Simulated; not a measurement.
# B on Zr(0001): change of the work function, part 4 of 4

How does B on the fcc site change the work function of Zr(0001) as the layer fills?

Plane-wave DFT, PBE, built-in PAW.

So far, work function, upper face (eV): step 2 (the clean slab) 4.17; step 3 (37 atoms, coverage 0.111 ML, cell 3x3) 4.45; step 4 (17 atoms, coverage 0.25 ML, cell 2x2) 4.81.

## Step 5: Adsorbate added, k-mesh 6×6×1, coverage 0.5 ML (continued)

The density of states has structure finer than the step of the table below, so its rows give means over 0.25 eV, whole bins alone (the curve runs from -8 to 1.08 eV). Peaks (eV: height): -1.260: 34.4, -0.990: 50.4, -0.630: 35.8, 0.240: 37.3, 0.630: 33.6, 0.780: 33.9, 0.990: 34.2.

The density of states by energy, zero at the Fermi level; means over each step:

| energy (eV) | density of states (states/eV a cell) |
| --- | --- |
| -6.75 | 0 |
| -6.50 | 0.668 |
| -6.25 | 2.29 |
| -6.00 | 3.20 |
| -5.75 | 2.08 |
| -5.50 | 3.23 |
| -5.25 | 4.55 |
| -5.00 | 0.529 |
| -4.75 | 1.17 |
| -4.50 | 1.31 |
| -4.25 | 1.36 |
| -4.00 | 2.18 |
| -3.75 | 2.87 |
| -3.50 | 3.65 |
| -3.25 | 3.75 |
| -3.00 | 6.47 |
| -2.75 | 12.4 |
| -2.50 | 16.8 |
| -2.25 | 20.1 |
| -2.00 | 24.0 |
| -1.75 | 18.9 |
| -1.50 | 14.2 |
| -1.25 | 27.1 |
| -1.00 | 26.2 |
| -0.75 | 23.8 |
| -0.50 | 22.6 |
| -0.25 | 23.6 |
| 0.00 | 23.4 |
| 0.25 | 31.1 |
| 0.50 | 27.2 |
| 0.75 | 28.6 |

The relaxation took 9 steps and lowered the energy by 2.0 eV; the largest force on the free atoms ends at 0.0028 eV/Å.

The covered face has 4.91 eV, +0.74 eV against the clean one; the bare back face has moved by +0.01 eV, a measure of how thin the slab is.

## Step 6: The covered slab, k-mesh 12×12×1, coverage 1 ML

System of this step: B/Zr(0001). The cell holds 5 atoms: 4 Zr and 1 B. Its edges and angles: a = 3.230 Å, b = 3.230 Å, c = 27.592 Å, α = 90.0°, β = 90.0°, γ = 60.0°. Vacuum lies along c.

Another coverage, to see how the dipoles act on each other as their distance changes.

The input, input.yaml:

```yaml
crystal:
  lattice:
    - [3.23, 0.0, 0.0]
    - [1.615, 2.7972620542, 0.0]
    - [0.0, 0.0, 27.5922279487]
  atoms:
    - { symbol: Zr, position: [0.6666666667, 0.6666666667, 0.3261788072] }
    - { symbol: Zr, position: [0.0, 0.0, 0.4194186501] }
    - { symbol: Zr, position: [0.6666666667, 0.6666666667, 0.5162670814] }
    - { symbol: Zr, position: [0.0, 0.0, 0.6046852867] }
    - { symbol: B, position: [0.3333333333, 0.3333333333, 0.6738211928] }
kpoints:
  mp_grid: { grid: [12, 12, 1] }
hamiltonian:
  xc: pbe
scf:
  occupations: { method: fermi_dirac, width: 0.1 }
  convergence: { dr2_threshold: 1.0e-08 }
efield:
  axis: 3
  dipole_correction: true
  ramp_position: 0.97
  ramp_width: 0.06
relax:
  f_tol: 0.02
  max_steps: 60
  constraints: [{ sites: [0, 1] }]
output:
  write_potential: true
  write_density: true
  volumetric_format: npy
```

On the command line:

```bash
dft run input.yaml --threads 4 --pin off --max-ram 16384MiB --backend cpu --events-out ev --progress --plain --runs-dir out
```

Numbers of over 12 decimals in the logs are rounded to 6 here.

The log of the run:

```text
[...]
Crystal: 5 atoms, lattice volume = 249.300 Å³
Basis set: ecut = 420 eV, 4977 PW (Γ), exchange–correlation on 48×48×384 points (8 copies of the dense FFT grid, shifted against one another)
Bands: 31, of which v1, the nominal top of the filled ones, is band 26 counted from 1 (25 counted from 0)
Symmetry: 6 space group operations
[...]
F+E_penalty+E_count = -16887.62680108 eV   max|allowed force component| = 3.067e-3 eV/Å
  atoms:
    - { symbol: Zr, position: [0.666667, 0.666667, 0.326179] }
    - { symbol: Zr, position: [-1.850371707762447e-17, -1.8503717077624474e-17, 0.419419] }
    - { symbol: Zr, position: [0.666667, 0.666667, 0.513412] }
[...]
- { symbol: B, position: [0.333333, 0.333333, 0.665568] }
[key lines of the parts left out:]
SCF converged after 7 iterations
Free energy (F): -16887.626801 eV
Fermi energy:    2.605671 eV
Dipole field:    D = -0.049557 V/Å  (p = -0.068276 e·Å, saw-weighted, corrected)
Work function:   Φ+ = 5.5543 eV   Φ− = 4.1869 eV
```

Wall time 15 s (4 threads of Arm Neoverse V1, shared host); peak memory 0.59 GiB.

Step by step:

| step | energy less that of the first step (eV) | largest force component (eV/Å) |
| --- | --- | --- |
| 1 | 0.0000 | 2.1724 |
| 2 | -0.4500 | 0.3267 |
| 3 | -0.4600 | 0.0241 |
| 4 | -0.4601 | 0.0031 |

Forces are held to the 6 operations that the run works with; a distortion that breaks them can't arise in this run.

The atoms that moved most (Å):

| atom | dx | dy | dz | length |
| --- | --- | --- | --- | --- |
| B5 | 0.000 | 0.000 | -0.228 | 0.228 |
| Zr4 | 0.000 | 0.000 | 0.179 | 0.179 |
| Zr3 | 0.000 | 0.000 | -0.079 | 0.079 |

Final coordinates:

```cif
data_structure
_symmetry_space_group_name_H-M 'P 1'
_symmetry_Int_Tables_number 1
_cell_length_a 3.2300
_cell_length_b 3.2300
_cell_length_c 27.5922
_cell_angle_alpha 90.000
_cell_angle_beta 90.000
_cell_angle_gamma 60.000
_cell_volume 249.30
loop_
_atom_site_label
_atom_site_type_symbol
_atom_site_fract_x
_atom_site_fract_y
_atom_site_fract_z
_atom_site_occupancy
Zr1 Zr 0.66667 0.66667 0.32618 1
Zr2 Zr 0.00000 0.00000 0.41942 1
Zr3 Zr 0.66667 0.66667 0.51341 1
Zr4 Zr 0.00000 0.00000 0.61118 1
B5 B 0.33333 0.33333 0.66557 1
```

Running mean over 2.573 Å of the planar mean; the ramp of the sawtooth is left out. Table of electron's electrostatic potential energy less the Fermi level by z:

z (Å), electron's electrostatic potential energy less the Fermi level (eV) and a bar from the least value:
```
        4       4.18 ###########################
        5       4.16 ###########################
        6       3.92 ###########################
        7       2.12 #######################
        8      -5.13 ########
        9      -8.44 ##
       10      -8.29 ##
       11      -8.26 ##
       12      -8.28 ##
       13      -8.17 ##
       14      -8.27 ##
       15      -7.68 ###
       16      -7.55 ###
       17      -9.21 
       18      -6.70 #####
       19       0.22 ###################
       20       4.36 ############################
       21       5.48 ##############################
       22       5.55 ##############################
       23       5.55 ##############################
       24       5.55 ##############################
```

The relaxation took 4 steps and lowered the energy by 0.46 eV; the largest force on the free atoms ends at 0.0031 eV/Å.

The covered face has 5.55 eV, +1.39 eV against the clean one; the bare back face has moved by +0.01 eV, a measure of how thin the slab is.

## Step 7: Work function against coverage

This step: plane-wave DFT, PBE, built-in PAW; work function against coverage.

The runs are now put side by side.

This step gave:

| Item | Value |
| --- | --- |
| work function of the clean face | 4.165 eV |
| largest change of the work function | 1.389 eV |

The work function of the covered face by coverage:

| coverage (adsorbates/nm²) | work function of the covered face (eV) |
| --- | --- |
| 0.00 | 4.17 |
| 1.23 | 4.45 |
| 2.77 | 4.81 |
| 5.53 | 4.91 |
| 11.07 | 5.55 |

The dipole per adsorbate comes from the change of the cell's dipole. Coverage, by row:

| coverage (1/nm²) | coverage (ML) | work function (eV) | change (eV) | dipole per adsorbate, positive end outwards (debye) | mean height of the added atoms over the highest substrate atom (Å) |
| --- | --- | --- | --- | --- | --- |
| 1.23 | 0.1111 | 4.448 | 0.2827 | -0.603 | 1.153 |
| 2.767 | 0.25 | 4.815 | 0.6495 | -0.622 | 1.095 |
| 5.534 | 0.5 | 4.908 | 0.7423 | -0.35 | 1.049 |
| 11.07 | 1 | 5.554 | 1.389 | -0.331 | 1.501 |

## Step 8: Summary of results

| Quantity | Value |
| --- | --- |
| work function of the clean face | 4.17 eV |
| work function at 0.11 ML | 4.45 eV |
| work function at 0.25 ML | 4.81 eV |
| work function at 0.5 ML | 4.91 eV |
| work function at 1 ML | 5.55 eV |
| dipole per adsorbate at 0.11 ML, positive end outwards | -0.60 D |

In words: B raises the work function of Zr(0001) at the lowest coverage, by 0.28 eV: the adsorbate layer has its negative end outwards. The dipole per adsorbate falls from 0.60 to 0.33 D as the layer fills. Neighbouring dipoles depolarise each other, and heights and bonding change with coverage too. The slab has 4 layers, at the tabulated experimental lattice constant, one starting site was run, and quantum-size effects of a slab this thin can reach one or two tenths of an eV.

[Logs are printed without paths, hosts, clocks, repeated set-up lines and the standing remarks that a program may print on its own settings, such as how far it seeks lower states.]

[Hosts, paths, dates, database ids (printed as entryN), source tags and the programs' standing remarks are cut or masked in the printed files.]

[Maps of the electrostatic potential energy from the program leave out the sawtooth potential of an applied field or a dipole correction, so their vacuum need not be flat; planar profiles and work functions include it.]

[The density of states shown here was stored with 400 of the rows of the run's finer table, so its peaks can read low, often by over a quarter, or be missed, and its means over a window can be off by a tenth or more.]
